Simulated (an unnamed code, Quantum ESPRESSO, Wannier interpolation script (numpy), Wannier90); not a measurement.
# Berry curvature and Hall response of 2H MnSe2 monolayer, part 2 of 2

How large a transverse current does the Berry curvature of 2H MnSe2 monolayer drive, and how does it follow the filling?

Quantum ESPRESSO and Wannier90; PBE, plane waves, spinors with spin–orbit coupling; Wannier interpolation.

So far. Step 11 (Sums over the zone): On the meshes from coarse to fine the spin Hall component z:xy at 100 K reads 0.002, 0.001 and 0.001 (hbar/e) e²/h. The value is small.

**11. Sums over the zone (continued)**

T = 100 K, mesh [180, 180, 1]. Spin Hall conductivity, z:xy against shift of the Fermi energy, zero at the neutral filling:

| shift of the Fermi energy (eV) | spin Hall conductivity, z:xy ((hbar/e) e²/h) |
| --- | --- |
| -1.50 | 0.181 |
| -1.35 | 0.346 |
| -1.20 | 0.232 |
| -1.05 | 0.007 |
| -0.95 | -0.008 |
| -0.80 | -0.014 |
| -0.65 | 0.049 |
| -0.50 | 0.002 |
| -0.35 | 0.01 |
| -0.20 | 0.01 |
| -0.05 | 0.005 |
| 0.00 | 0.001 |
| 0.05 | 0.007 |
| 0.20 | -0.179 |
| 0.35 | -0.013 |
| 0.50 | 0.157 |
| 0.65 | 0.211 |
| 0.80 | 0.267 |
| 0.95 | 0.337 |
| 1.05 | 0.381 |
| 1.20 | 0.424 |
| 1.35 | 0.532 |
| 1.50 | 0.681 |

Sign(Ω) log10(1 + |Ω|/Å²), Ω along z of the filled states over k along [1.0, 0.0, 0.0] and k along [0.0, 1.0, 0.0].

Ten even steps from '_' (-0.765) to '@' (0.843), each cell a mean:
```
++------**############++::--==**####**::::::::::::--==####**
**++==----++##########++----==++**##**::::::::::::::::--####
****++========********========++****++::::::--------::::::**
==**++++++====----::::----====++++****--::::----==----::::::
::--++++++++==--::..__..::--==++++++++==::::::----------::::
::::==++****++++--..______::==++++****++--::::::--------::::
::::::**########**==..____::==**########++--::::::::::::::::
::--==**##%%##@@@@##==::..::--**%%@@%%%%##**==----::::::::::
****++++**%%##@@@@%%**==------++##@@@@%%%%##**++++**++******
##**++++++****%%@@%%##++========++##%%@@%%****++++++**######
**++++++++++++**####**++==========++**####**++++++++++++****
====================--------======--------==================
::::::----==------....__::----======--::......------==----::
++##**++++++====--..______..--++++++==::______....--==++==++
################++::______::--**######++--..__..__--**######
####******########**--::::--==##%%@@@@@@##==--::..--**######
####********########**==----++**##%%@@@@%%**++==----++######
####****++++****######++======++++##%%%%%%**++++======++####
####****++++++****####++--====++++**########**++++====--==##
++##****************##**----==++++++++**++++++++++++++==--==
::**####**********######----==++****++==::::--==++****++==--
--::--**##############**::::==++******--::::::::--++******==
```
Columns: k along [1.0, 0.0, 0.0] from -0.5 to 0.5; rows upwards: k along [0.0, 1.0, 0.0] from -0.5 to 0.5.

**12. Spin Hall conductivity by postw90**

postw90 gives one component by its own formula, as a check of size and sign.

w.win

```
(the same file with)
berry = true
berry_task = shc
shc_method = qiao
berry_kmesh = 55 55 1
shc_alpha = 1
shc_beta = 2
shc_gamma = 3
kubo_adpt_smr = false
kubo_smr_fixed_en_width = 0.05
fermi_energy_min = 0.1549
fermi_energy_max = 2.1549
fermi_energy_step = 0.1
```

Launch:

```sh
$ OMP_NUM_THREADS=1 mpirun -n 4 postw90.x w > shc.out
```

T = 0 K, mesh [55, 55, 1]. The spin Hall conductivity, z:xy by shift of the Fermi energy, zero at the Fermi energy typed for the model:

| shift of the Fermi energy (eV) | spin Hall conductivity, z:xy ((hbar/e) e²/h) |
| --- | --- |
| -1.000 | 0 |
| -0.900 | -0.027 |
| -0.800 | -0.066 |
| -0.700 | 0.061 |
| -0.600 | -0.024 |
| -0.500 | 0.022 |
| -0.400 | 0.011 |
| -0.300 | 0.008 |
| -0.200 | 0.01 |
| -0.100 | 0.003 |
| 0.000 | -0.005 |
| 0.100 | 0.041 |
| 0.200 | -0.117 |
| 0.300 | -0.004 |
| 0.400 | 0.059 |
| 0.500 | 0.149 |
| 0.600 | 0.185 |
| 0.700 | 0.226 |
| 0.800 | 0.264 |
| 0.900 | 0.309 |
| 1.000 | 0.347 |

The scan is centred on the Fermi energy typed for the model. At zero temperature and on this coarse mesh it is a rough check: at zero shift it gives -0.005 against 0.001 from the script's dense sum.

**13. A check by hand**

The log gives -34.1 S/cm for a cell 16.35 Å high. A sheet's conductance is that value times the height: -34.1 S/cm × 16.35×10⁻⁸ cm = -0.558×10⁻⁵ S. One quantum is e²/h = 3.874×10⁻⁵ S, so the sheet carries -0.144 e²/h, whatever the vacuum.

**14. Outcome**

```
state                                                     : ferromagnetic
anomalous Hall conductivity at 100 K, σ_xy                : -0.144 e²/h
anomalous Nernst conductivity at 100 K, α_xy              : 0.062 nA/K
spin Hall conductivity z:xy (spin:current,field) at 100 K : 0.001 (hbar/e) e²/h
Wannier functions                                         : 28, miss along the path 18 meV r.m.s. near the Fermi energy
```

What this shows: At 100 K the intrinsic Hall conductivity of the sheet is -0.144 e²/h. The spin Hall conductivity z:xy is 0.001 (hbar/e) e²/h. A shift of the Fermi energy by ±0.1 eV moves the largest component between -0.357 and -0.094 e²/h, so doping, disorder or another functional can change it much. The curvature on the map reaches about 6.6 Å². In the results only the spin Hall component with the spin along the moments is given; where spin–orbit splittings are small, it also hangs on the damping of close pairs (0.02 eV here). Only the intrinsic part is computed; wherever there are carriers, scattering adds side-jump and skew parts of either sign. The typed magnetic state was kept; it was not shown to be the lowest, and a real sample may order otherwise.

[Logs and program files are shortened in this print: banners, set-up blocks, solver, clock and traceback lines can be left out without a mark of their own.]

[Logs are printed without paths, hosts, clocks, repeated set-up lines and the standing remarks that a program may print on its own settings, such as how far it seeks lower states.]

[Hosts, paths, dates, database ids (printed as entryN), source tags and the programs' standing remarks are cut or masked in the printed files.]

[Where a cell is said to come from a database of computed structures, the database is the Materials Project.]

[Lattice constants of own cells that a recipe calls measured were typed without a cited source.]

[This study's Quantum ESPRESSO runs used version 7.5.]
